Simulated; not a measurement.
# Mg2CuO2F (built on the sites of a database entry of Ba2CuClO2): from the cell to its phonons

The cell of Mg2CuO2F (built on the sites of a database entry of Ba2CuClO2) is at rest. What are its phonons?

Method: DFT PBEsol, scalar-relativistic, plane waves, PAW.

The structure was built from a prototype and need not be the compound's stable phase.

## (1) The starting structure

Symmetry: R-3m, No. 166, trigonal system. Conventional cell: a = 3.191 Å, b = 3.191 Å, c = 23.833 Å, α = 90.00°, β = 90.00°, γ = 120.00°. Nearest to Mg lie 3 O at 1.94 Å and 3 F at 2.40 Å. Nearest to Cu lie 2 O at 1.83 Å. Nearest to F lie 6 Mg at 2.40 Å. O has 1 Cu at 1.83 Å and 3 Mg at 1.94 Å nearest. Farther neighbours and most contacts between anions are not listed.

## (2) Zone-centre response

The cell comes from relaxations at this level that are not shown. The zone centre is the only wavevector solved here; it holds the modes that light can see, as far as symmetry allows. The response to a homogeneous field gives the Born charges and the dielectric tensor.

Contents of input.yaml:

```yaml
crystal:
  lattice:
    - [1.5956666644, 0.9212585782, 7.9442894354]
    - [-1.5956666644, 0.9212585782, 7.9442894354]
    - [0.0, -1.8425171565, 7.9442894354]
  atoms:
    - { symbol: Mg, position: [0.2689020258, 0.2689020258, 0.2689020258] }
    - { symbol: Mg, position: [0.7310979742, 0.7310979742, 0.7310979742] }
    - { symbol: Cu, position: [0.5, 0.5, 0.5] }
    - { symbol: F, position: [0.0, 0.0, 0.0] }
    - { symbol: O, position: [0.4232170508, 0.4232170508, 0.4232170508] }
    - { symbol: O, position: [0.5767829492, 0.5767829492, 0.5767829492] }
kpoints:
  mp_grid: { grid: [9, 9, 9] }
hamiltonian:
  xc: pbesol
scf:
  occupations: { method: fixed }
output:
  eigenvalues: true
phonons:
  method: dfpt
  dielectric: true
  rigid_motions: translations
```

Command:

```sh
dft run input.yaml --threads 8 --pin off --max-ram 14336MiB --backend cpu --events-out ev --progress --plain --runs-dir out
```

Numbers of over 12 decimals in the logs are rounded to 6 here.

The log of the run:

```text
Engine: dft, aarch64-unknown-linux-gnu
Pseudopotentials: kind: paw
Pseudopotential: Mg, paw, valence charge 10, recommended cutoff 420 eV (normal), Mg.paw
Pseudopotential: Cu, paw, valence charge 19, recommended cutoff 420 eV (normal), Cu.paw
Pseudopotential: F, paw, valence charge 7, recommended cutoff 420 eV (normal), F.paw
Pseudopotential: O, paw, valence charge 6, recommended cutoff 420 eV (normal), O.paw
Functional definition: PBEsol
  exchange = pbesol_x
  correlation = pbesol_c
Crystal: 6 atoms, lattice volume = 70.070 Å³
Basis set: ecut = 420 eV, 1383 PW (Γ), exchange–correlation on 120×120×120 points (8 copies of the dense FFT grid, shifted against one another)
Bands: 35, of which v1, the nominal top of the filled ones, is band 29 counted from 1 (28 counted from 0)
Symmetry: 12 space group operations
k-points: 205 of 729 (irreducible under 2 space group operations, time reversal used)
Non-local potential: Mg, projectors of the file, l = 0: 3, l = 1: 2, l = 2: 1
Non-local potential: Cu, projectors of the file, l = 0: 3, l = 1: 2, l = 2: 3, l = 3: 1
Non-local potential: F, projectors of the file, l = 0: 2, l = 1: 2, l = 2: 1
Non-local potential: O, projectors of the file, l = 0: 2, l = 1: 2, l = 2: 1
PAW form: soft (Blöchl's): semilocal exchange-correlation on the pseudo side does not see the compensation charge
PAW frozen core: Mg, regenerated for the run's functional, and the local potential with it (the file was generated under x = pbe(κ = 0.804, μ = 0.219515), c = pbe(β = 0.066725))
PAW frozen core: Cu, regenerated for the run's functional, and the local potential with it (the file was generated under x = pbe(κ = 0.804, μ = 0.219515), c = pbe(β = 0.066725))
PAW frozen core: F, regenerated for the run's functional, and the local potential with it (the file was generated under x = pbe(κ = 0.804, μ = 0.219515), c = pbe(β = 0.066725))
PAW frozen core: O, regenerated for the run's functional, and the local potential with it (the file was generated under x = pbe(κ = 0.804, μ = 0.219515), c = pbe(β = 0.066725))
PAW one-centre angular grid: Mg, 110 points (default); XC on 64 Gauss nodes
PAW one-centre angular grid: Cu, 590 points (default); XC on 64 Gauss nodes
PAW one-centre angular grid: F, 110 points (default); XC on 64 Gauss nodes
PAW one-centre angular grid: O, 110 points (default); XC on 64 Gauss nodes
Initial density: superposition of atomic densities (neutral atoms: chi_scale 0, normalization atom), corrected by the library's trained network
Initial wavefunctions: pseudopotential atomic-orbital guess
Functional: x = pbesol(κ = 0.804, μ = 0.123457), c = pbesol(β = 0.046)
SCF iter   1: F=—  HF=-12340.552566 eV  |F-HF|=—  |Δ(HF+E_count)|=         —  Δρ=1.58e-2  dr2=1.69e-1  ethr=1.77e-3  ⟨swp⟩=5.0  Hψ=24720  notcnv=0  defer=819
preconditioner: auto → Resta (q_TF=auto, 2.644 Å⁻¹)  ε∞=4.9  [insulator: Δε(μ)=1.545 eV  Ē_g=13.111 eV  n_scr=30 (ndim 8)  ℏωp=25.9 eV  f_vac=0.015  ε∞_Penn≈4.9]
SCF iter   2: F=—  HF=-12340.508776 eV  |F-HF|=—  |Δ(HF+E_count)|=   4.38e-2  Δρ=3.15e-3  dr2=1.42e-2  ethr=2.92e-4  ⟨swp⟩=2.0  Hψ=12732  notcnv=0  defer=805
SCF iter   3: F=—  HF=-12340.506576 eV  |F-HF|=—  |Δ(HF+E_count)|=   2.20e-3  Δρ=3.59e-3  dr2=7.95e-3  ethr=2.46e-5  ⟨swp⟩=2.4  Hψ=10893  notcnv=0  defer=820
SCF iter   4: F=—  HF=-12340.505251 eV  |F-HF|=—  |Δ(HF+E_count)|=   1.33e-3  Δρ=1.70e-3  dr2=3.37e-3  ethr=1.37e-5  ⟨swp⟩=2.0  Hψ=12598  notcnv=0  defer=820
SCF iter   5: F=—  HF=-12340.504435 eV  |F-HF|=—  |Δ(HF+E_count)|=   8.16e-4  Δρ=6.50e-4  dr2=5.41e-4  ethr=5.82e-6  ⟨swp⟩=2.0  Hψ=8709  notcnv=0  defer=814
SCF iter   6: F=—  HF=-12340.504298 eV  |F-HF|=—  |Δ(HF+E_count)|=   1.38e-4  Δρ=1.65e-4  dr2=2.25e-5  ethr=9.32e-7  ⟨swp⟩=2.0  Hψ=9588  notcnv=0  defer=739
SCF iter   7: F=—  HF=-12340.504296 eV  |F-HF|=—  |Δ(HF+E_count)|=   1.79e-6  Δρ=5.93e-5  dr2=1.74e-6  ethr=3.89e-8  ⟨swp⟩=2.0  Hψ=9489  notcnv=0  defer=377
SCF iter   8: F=—  HF=-12340.504282 eV  |F-HF|=—  |Δ(HF+E_count)|=   1.43e-5  Δρ=1.27e-5  dr2=9.86e-8  ethr=2.99e-9  ⟨swp⟩=2.0  Hψ=9470  notcnv=0  defer=334
SCF iter   9: F=—  HF=-12340.504282 eV  |F-HF|=—  |Δ(HF+E_count)|=   5.05e-8  Δρ=5.59e-6  dr2=2.27e-8  ethr=1.70e-10  ⟨swp⟩=2.1  Hψ=10156  notcnv=0  defer=334
SCF iter  10: F=—  HF=-12340.504282 eV  |F-HF|=—  |Δ(HF+E_count)|=   3.26e-9  Δρ=8.22e-7  dr2=8.61e-10  ethr=3.91e-11  ⟨swp⟩=2.0  Hψ=10331  notcnv=0  defer=334
SCF iter  11: F=—  HF=-12340.504282 eV  |F-HF|=—  |Δ(HF+E_count)|=  2.02e-10  Δρ=1.20e-6  dr2=7.21e-10  ethr=1.48e-12  ⟨swp⟩=2.0  Hψ=11571  notcnv=0  defer=334
SCF iter  12: F=—  HF=-12340.504282 eV  |F-HF|=—  |Δ(HF+E_count)|=  8.37e-11  Δρ=6.23e-7  dr2=1.63e-10  ethr=1.24e-12  ⟨swp⟩=2.0  Hψ=9457  notcnv=0  defer=334
SCF iter  13: F=-12340.504282 eV  HF=-12340.504282 eV  |F-HF|=4.91e-11  |Δ(HF+E_count)|=  2.36e-11  Δρ=3.32e-7  dr2=4.96e-11  ethr=1.00e-12  ⟨swp⟩=11.2  Hψ=38726  notcnv=0
SCF 1 converged in 13 iterations: F = -12340.504282 eV  dr2 = 4.96e-11
  greatest PAW one-centre occupation: 1.000 electrons in one spin orbital (limit 2), on the Cu atom at site 2 (counted from 0), in its partial waves of l = 0
NSCF: frozen V_eff on 10 k-points
DFPT response loops at Γ: preconditioner auto → Resta (q_TF=auto, 2.644 Å⁻¹)  ε∞=6.7 (no band partly filled); β = 1.00, the filter's whole step (`scf.mixing.beta` (0.50) is not read by the response loops at its default; to damp them type it under 1.00, their step now; it binds the ground state too); Broyden in place of MSR1
── the response to a field inside a basis, on 10×10×10 k-points: an SCF that follows is theirs, and a resumed run solves both again ──
Bands: 30, of which v1, the nominal top of the filled ones, is band 29 counted from 1 (28 counted from 0)
k-points: 110 of 1000
Initial density: handed on by an earlier stage of this run
Initial wavefunctions: pseudopotential atomic-orbital guess (no wavefunctions were taken with the density)
Eigensolver: Dense (110 Hₖ)
SCF iter   1: F=—  HF=-12340.466635 eV  |F-HF|=—  |Δ(HF+E_count)|=         —  Δρ=5.15e-4  dr2=4.17e-5  ethr=1.00e-1
preconditioner: auto → Resta (q_TF=auto, 2.644 Å⁻¹)  ε∞=8.5  [insulator: Δε(μ)=1.380 eV  Ē_g=9.451 eV  n_scr=30 (ndim 8)  ℏωp=25.9 eV  f_vac=0.013  ε∞_Penn≈8.5]
SCF iter   2: F=—  HF=-12340.466633 eV  |F-HF|=—  |Δ(HF+E_count)|=   2.04e-6  Δρ=3.02e-4  dr2=3.50e-5  ethr=7.19e-8
SCF iter   3: F=—  HF=-12340.466635 eV  |F-HF|=—  |Δ(HF+E_count)|=   2.01e-6  Δρ=2.00e-4  dr2=1.22e-5  ethr=6.03e-8
SCF iter   4: F=—  HF=-12340.466631 eV  |F-HF|=—  |Δ(HF+E_count)|=   4.02e-6  Δρ=7.88e-5  dr2=2.53e-6  ethr=2.10e-8
SCF iter   5: F=—  HF=-12340.466631 eV  |F-HF|=—  |Δ(HF+E_count)|=   4.36e-7  Δρ=1.70e-5  dr2=1.05e-7  ethr=4.36e-9
SCF iter   6: F=-12340.466631 eV  HF=-12340.466631 eV  |F-HF|=2.17e-8  |Δ(HF+E_count)|=   5.48e-8  Δρ=7.16e-6  dr2=2.66e-8  ethr=1.81e-10
SCF 1 converged in 6 iterations: F = -12340.466631 eV  dr2 = 2.66e-8
DFPT response loops at Γ: preconditioner auto → Resta (q_TF=auto, 2.644 Å⁻¹)  ε∞=6.6 (no band partly filled); β = 1.00, the filter's whole step (`scf.mixing.beta` (0.50) is not read by the response loops at its default; to damp them type it under 1.00, their step now; it binds the ground state too); Broyden in place of MSR1
SCF converged after 13 iterations
Free energy (F): -12340.504282 eV
Harris-Foulkes:  -12340.504282 eV  (|F-HF|=4.91e-11)
Internal energy: -12340.504282 eV  (E = F + TS)
E sigma→0 (E₀):  -12340.504282 eV
Fermi energy:    7.993644 eV
--- Per-component energies (eV) ---
  E_band       = -1171.341986
  E_kinetic    = 1012.723374
  E_local      = -9438.890669  (includes V_loc(G=0)·N_el)
  E_nonlocal   = 758.138649
  E_hartree    = 3810.150296
  E_xc         = -371.995774
  E_vxc        = -479.906601  (∫ρ·V_xc dr)
  E_paw        = -2689.572285  (= ΣΔE_a)
  E_vpaw       = -643.714945  (= ΣTr[D̂ρ^β])
  E_aug_tail   = 0.007060  (compensation charges beyond the density's cutoff)
  E_ewald      = -5421.501877
  E_core_change = 0.436945  (= ΣΔE_core)
  E_smearing   = -0.000000  (= −TS)
  E_closure    = 0.000000  (closes the sum)
  Σ components = -12340.504282   (vs F -12340.504282, Δ=0.00e0)
--- Band table (eV; the first three rows and the last of 205) ---
  k-point 0: bands = [... 25 lower, 6.6617, 6.6617, 7.5230, 7.5230, 9.3400, 12.6560, 12.7209, 15.9345, ... 2 higher]
  k-point 1: bands = [... 25 lower, 6.6369, 6.7159, 7.4708, 7.5169, 9.7112, 12.6562, 13.1677, 16.2007, ... 2 higher]
  k-point 2: bands = [... 25 lower, 6.6472, 6.8518, 7.3596, 7.5013, 10.5364, 12.6995, 14.1679, 16.6388, ... 2 higher]
  k-point 204: bands = [... 25 lower, 6.6374, 6.7158, 7.4595, 7.5264, 10.6848, 11.1586, 14.0323, 15.7520, ... 2 higher]
--- Phonons (Γ-DFPT): 8 representative perturbations + reference, on 205 of 729 k-points (Σ response iterations 29) ---
  k mesh reduced under 2 symmetry operations, with k and −k counted as one. Each operation leaves every solved perturbation unchanged. A smaller set is not considered because the run solves the response to a homogeneous field
  ASR residual: 2.255e-4 → 0.000e0 eV/Å²; symmetrization residual: 5.694e-6 eV/Å²
  ASR residual per site (eV/Å²): 1.16e-5 1.16e-5 2.26e-4 7.58e-5 8.58e-5 8.58e-5
  Γ frequencies (cm⁻¹): 0.00 0.00 0.00 69.94 69.94 83.27 83.27 156.44 156.44 246.18 284.33 310.72 559.17 559.17 568.58 568.58 641.09 659.42
  ε∞ (high-frequency dielectric tensor):
        4.255144     0.000000     0.000000
        0.000000     4.255144     0.000000
        0.000000     0.000000     3.395546
  ε⁰ (static dielectric tensor: ions relaxed, cell fixed):
       21.988411    -0.000000     0.000000
       -0.000000    21.988411     0.000000
        0.000000     0.000000    11.902318
  ε⁰ − ε∞ (ionic part):
       17.733267    -0.000000     0.000000
       -0.000000    17.733267     0.000000
        0.000000     0.000000     8.506772
  softest optical mode at Γ: 69.94 cm⁻¹; the repairs (sum rule, projections) moved no ω² at Γ by more than (1.79 cm⁻¹)²
  Born effective charges Z* (e; rows j = field, columns β = displacement):
    site 0:
         2.01005   -0.00000    0.00000
         0.00000    2.01005   -0.00000
         0.00000   -0.00000    2.18256
    site 1:
         2.01005   -0.00000    0.00000
         0.00000    2.01005   -0.00000
         0.00000   -0.00000    2.18256
    site 2:
         0.30365    0.00000   -0.00000
         0.00000    0.30365   -0.00000
        -0.00000   -0.00000    1.15708
    site 3:
        -1.20191    0.00000    0.00000
         0.00000   -1.20191    0.00000
        -0.00000    0.00000   -1.78464
    site 4:
        -1.56091    0.00000    0.00000
         0.00000   -1.56091    0.00000
         0.00000    0.00000   -1.86878
    site 5:
[...]
Z* charge neutrality: 3.674e-3 e pre-enforcement
  solved inside a basis spanned on kpoints, on 10×10×10 k-points, its susceptibility summed on 14×14×14: ε∞ is read to err by 1.2e-2, Z* by 2.1e-2 e (field_mesh: kpoints solves on kpoints); Z* is corrected for what the basis lacks
  optical modes at Γ without the LO–TO term, one row a degenerate level:
      ω (cm⁻¹)  modes    IR ((D/Å)²/amu)
[...]
optical modes at Γ + LO–TO along q̂ = [1.0000, 0.0000, 0.0000]:
      ω (cm⁻¹)  modes    IR ((D/Å)²/amu)
[...]
optical modes at Γ + LO–TO along q̂ = [0.0000, 1.0000, 0.0000]:
      ω (cm⁻¹)  modes    IR ((D/Å)²/amu)
[...]
optical modes at Γ + LO–TO along q̂ = [0.0000, 0.0000, 1.0000]:
      ω (cm⁻¹)  modes    IR ((D/Å)²/amu)
[...]
156.44      2             0.2349
        283.72      1             0.0066
        310.72      1             0.0000
        414.41      1             8.7195
        559.17      2             0.0000
        568.58      2            27.4977
        659.42      1             0.0000
        714.56      1            14.7430
```

Wall time 3.5 min (8 threads of Arm Neoverse V2, shared host); peak memory 2.6 GiB.

The column dr2 measures how far the density is from self-consistency, as an energy; F and HF (Harris–Foulkes) agree once it is small.

This step gave:

| Property | Result |
| --- | --- |
| gap on the k-mesh | 1.346 eV |
| volume per atom | 11.68 Å³ |
| sum-rule residual before enforcement | 2.26e-4 eV/Å² |
| miss of the charge sum rule | 0.003674 e |
| estimated error of the dielectric tensor | 0.01198 |
| estimated error of the Born charges | 0.02099 e |
| point group | -3m |
| highest optical mode at the zone centre (no LO-TO term) | 659.4 cm⁻¹ |
| lowest optical zone-centre mode | 69.94 cm⁻¹ |
| mean high-frequency dielectric constant | 3.969 |
| largest Born charge (third of the trace) | 2.068 e |
| mean static dielectric constant | 18.63 |
| top of the zone-centre spectrum with the field | 714.6 cm⁻¹ |

Without the LO-TO term. Patterns of degenerate modes are one choice out of their space. The modes at Γ (shares of kinetic energy by element, %):

| mode | frequency (cm⁻¹) | symmetry | Mg % | Cu % | F % | O % |
| --- | --- | --- | --- | --- | --- | --- |
| 1 | 0.0 | acoustic | 30 | 39 | 12 | 20 |
| 2 | 0.0 | acoustic | 30 | 39 | 12 | 20 |
| 3 | 0.0 | acoustic | 30 | 39 | 12 | 20 |
| 4 | 69.9 | Eu | 7 | 3 | 88 | 2 |
| 5 | 69.9 | Eu | 7 | 3 | 88 | 2 |
| 6 | 83.3 | Eg | 63 | 0 | 0 | 37 |
| 7 | 83.3 | Eg | 63 | 0 | 0 | 37 |
| 8 | 156.4 | Eu | 29 | 57 | 0 | 13 |
| 9 | 156.4 | Eu | 29 | 57 | 0 | 13 |
| 10 | 246.2 | A2u | 46 | 1 | 50 | 3 |
| 11 | 284.3 | A2u | 24 | 38 | 35 | 4 |
| 12 | 310.7 | A1g | 88 | 0 | 0 | 12 |
| 13 | 559.2 | Eg | 37 | 0 | 0 | 63 |
| 14 | 559.2 | Eg | 37 | 0 | 0 | 63 |
| 15 | 568.6 | Eu | 34 | 0 | 0 | 66 |
| 16 | 568.6 | Eu | 34 | 0 | 0 | 66 |
| 17 | 641.1 | A2u | 0 | 22 | 4 | 74 |
| 18 | 659.4 | A1g | 12 | 0 | 0 | 88 |

Displacements in mode 4 (69.9 cm⁻¹), the largest set to 1:
```
Mg1  0.01 -0.17  0.00
Mg2  0.01 -0.17  0.00
Cu3  0.01 -0.11  0.00
F4  -0.05  1.00  0.00
O5   0.01 -0.12  0.00
O6   0.01 -0.12  0.00
```

Displacements in mode 8 (156.4 cm⁻¹), the largest set to 1:
```
Mg1  0.10 -0.82  0.00
Mg2  0.10 -0.82  0.00
Cu3 -0.12  1.00  0.00
F4   0.02 -0.13  0.00
O5   0.08 -0.66  0.00
O6   0.08 -0.66  0.00
```

Optical modes at the zone centre, without and with the macroscopic field of the longitudinal modes; each column is sorted by frequency, so a row need not hold one and the same mode. Modes with and without the field, by row:

| rank among optical modes | no field (cm⁻¹) | q along (1, 0, 0) (cm⁻¹) | q along (0, 0, 1) (cm⁻¹) |
| --- | --- | --- | --- |
| 1 | 69.9 | 69.9 | 69.9 |
| 2 | 69.9 | 83.3 | 69.9 |
| 3 | 83.3 | 83.3 | 83.3 |
| 4 | 83.3 | 133.5 | 83.3 |
| 5 | 156.4 | 156.4 | 156.4 |
| 6 | 156.4 | 162.2 | 156.4 |
| 7 | 246.2 | 246.2 | 283.7 |
| 8 | 284.3 | 284.3 | 310.7 |
| 9 | 310.7 | 310.7 | 414.4 |
| 10 | 559.2 | 559.2 | 559.2 |
| 11 | 559.2 | 559.2 | 559.2 |
| 12 | 568.6 | 568.6 | 568.6 |
| 13 | 568.6 | 641.1 | 568.6 |
| 14 | 641.1 | 653 | 659.4 |
| 15 | 659.4 | 659.4 | 714.6 |

Born charge (rows field, columns displacement) (e), principal values of the symmetric part by kind of site:

| atom | atoms with these values | low | middle | high | mean |
| --- | --- | --- | --- | --- | --- |
| Mg1 | 2 | 2.01 | 2.01 | 2.18 | 2.07 |
| Cu3 | 1 | 0.30 | 0.30 | 1.16 | 0.59 |
| F4 | 1 | -1.78 | -1.20 | -1.20 | -1.40 |
| O5 | 2 | -1.87 | -1.56 | -1.56 | -1.66 |

In full for Mg1:

```
2.01 0.00 0.00
0.00 2.01 0.00
0.00 0.00 2.18
```

High-frequency dielectric tensor:

```
4.26 0.00 0.00
0.00 4.26 0.00
0.00 0.00 3.40
```

Static dielectric tensor (ions relaxed, fixed cell):

```
21.99  0.00  0.00
 0.00 21.99  0.00
 0.00  0.00 11.90
```

Transverse modes. Lines of the infrared spectrum (strongest = 100):

| position (cm⁻¹) | label | relative intensity |
| --- | --- | --- |
| 70 | Eu | 19 |
| 83 | Eg | 0.0 |
| 156 | Eu | 0.9 |
| 246 | A2u | 57 |
| 284 | A2u | 0.8 |
| 311 | A1g | 0.0 |
| 559 | Eg | 0.0 |
| 569 | Eu | 100 |
| 641 | A2u | 28 |
| 659 | A1g | 0.0 |

Before it was imposed, the acoustic sum rule was missed by 2.3e-4 eV/Å² and the charge sum rule by 0.0037 e. Small misses are needed for a sound result but don't prove that mesh and cutoff are converged. The lowest optical mode is real, 69.9 cm⁻¹.

## (3) Another isotope, element Cu, natural mass 63.546 amu

An isotope changes the mass and not the force constants, so no new electronic calculation is needed; the shifts show which modes move this element.

The same force constants with the mass of Cu changed from 63.546 to 64.928 u (phonopy, no LO-TO term). Both lists are sorted by frequency; levels can cross, so a row need not hold one and the same mode. Modes under 3 cm⁻¹ are left out. Isotope shifts, by row:

| q | rank | natural mass (cm⁻¹) | changed mass (cm⁻¹) |
| --- | --- | --- | --- |
| 0 0 0 | 4 | 69.94 | 69.92 |
| 0 0 0 | 5 | 69.94 | 69.92 |
| 0 0 0 | 6 | 83.27 | 83.27 |
| 0 0 0 | 7 | 83.27 | 83.27 |
| 0 0 0 | 8 | 156.4 | 155.5 |
| 0 0 0 | 9 | 156.4 | 155.5 |
| 0 0 0 | 10 | 246.2 | 246.2 |
| 0 0 0 | 11 | 284.3 | 283.2 |
| 0 0 0 | 12 | 310.7 | 310.7 |
| 0 0 0 | 13 | 559.2 | 559.2 |
| 0 0 0 | 14 | 559.2 | 559.2 |
| 0 0 0 | 15 | 568.6 | 568.6 |
| 0 0 0 | 16 | 568.6 | 568.6 |
| 0 0 0 | 17 | 641.1 | 639.5 |
| 0 0 0 | 18 | 659.4 | 659.4 |

A mode of this element alone would shift by -1.07 %. The highest zone-centre frequency without the field goes from 659.4 to 659.4 cm⁻¹ (+0.0 %). The product of the frequency ratios over all optical modes at Γ is 0.981; the product rule, (m/m′)^(3k/2) (M′/M)^(3/2) with k = 1 such atoms and M the mass of the cell, gives 0.981.

## (4) Another isotope, element Mg, natural mass 24.305 amu

The same for Mg, from 24.30 to 25.98 u.

The same force constants with the mass of Mg changed from 24.305 to 25.983 u (phonopy, no LO-TO term). Both lists are sorted by frequency; levels can cross, so a row need not hold one and the same mode. Modes under 3 cm⁻¹ are left out. Isotope shifts, by row:

| q | rank | natural mass (cm⁻¹) | changed mass (cm⁻¹) |
| --- | --- | --- | --- |
| 0 0 0 | 4 | 69.94 | 69.78 |
| 0 0 0 | 5 | 69.94 | 69.78 |
| 0 0 0 | 6 | 83.27 | 81.52 |
| 0 0 0 | 7 | 83.27 | 81.52 |
| 0 0 0 | 8 | 156.4 | 154.9 |
| 0 0 0 | 9 | 156.4 | 154.9 |
| 0 0 0 | 10 | 246.2 | 242.2 |
| 0 0 0 | 11 | 284.3 | 282.3 |
| 0 0 0 | 12 | 310.7 | 301.6 |
| 0 0 0 | 13 | 559.2 | 552.4 |
| 0 0 0 | 14 | 559.2 | 552.4 |
| 0 0 0 | 15 | 568.6 | 562.3 |
| 0 0 0 | 16 | 568.6 | 562.3 |
| 0 0 0 | 17 | 641.1 | 641.1 |
| 0 0 0 | 18 | 659.4 | 657 |

A mode of this element alone would shift by -3.28 %. The highest zone-centre frequency without the field goes from 659.4 to 657.0 cm⁻¹ (-0.4 %). The product of the frequency ratios over all optical modes at Γ is 0.844; the product rule, (m/m′)^(3k/2) (M′/M)^(3/2) with k = 2 such atoms and M the mass of the cell, gives 0.844.

## (5) Isotope substitution, element O, natural mass 15.999 amu

The same for O, from 16.00 to 18.00 u.

A mode of this element alone would shift by -5.72 %. The highest zone-centre frequency without the field goes from 659.4 to 626.3 cm⁻¹ (-5.0 %). The product of the frequency ratios over all optical modes at Γ is 0.729; the product rule, (m/m′)^(3k/2) (M′/M)^(3/2) with k = 2 such atoms and M the mass of the cell, gives 0.728.

## (6) Summary of results

```json
{
  "space group (within 0.01 Å)": "R-3m",
  "volume per atom": "11.7 Å³",
  "gap on the k-mesh": "1.35 eV",
  "highest optical mode at the zone centre (no LO-TO term)": "659 cm⁻¹",
  "top of the zone-centre spectrum with the field": "715 cm⁻¹",
  "lowest optical zone-centre mode": "69.9 cm⁻¹",
  "mean high-frequency dielectric constant": "3.97",
  "mean static dielectric constant": "18.6",
  "largest Born charge (third of the trace)": "2.07 e",
  "imaginary modes at Γ (the only wavevector solved)": "none"
}
```

In words: The structure is stable against zone-centre distortions, since no mode there is imaginary; other wavevectors were not solved, so zone-boundary instabilities are untested. Without the field, the optical modes at Γ span 70 to 659 cm⁻¹. No dispersion was computed. The highest mode in this list at Γ, 659.4 cm⁻¹, is mostly motion of O (88 % of the kinetic energy). With the macroscopic field of the longitudinal modes the top of the zone-centre spectrum lies at 715 cm⁻¹, against 659 cm⁻¹ without it. Lattice motion raises the mean dielectric constant from 3.969 to 18.63. The strongest infrared line is at 569 cm⁻¹. The starting cell was built on a prototype and not taken from a measurement, so the phase need not exist. These are harmonic frequencies at zero temperature: anharmonic shifts, linewidths and thermal expansion are left out.

[Logs are printed without paths, hosts, clocks, repeated set-up lines and the standing remarks that a program may print on its own settings, such as how far it seeks lower states.]

[Hosts, paths, dates, database ids (printed as entryN), source tags and the programs' standing remarks are cut or masked in the printed files.]
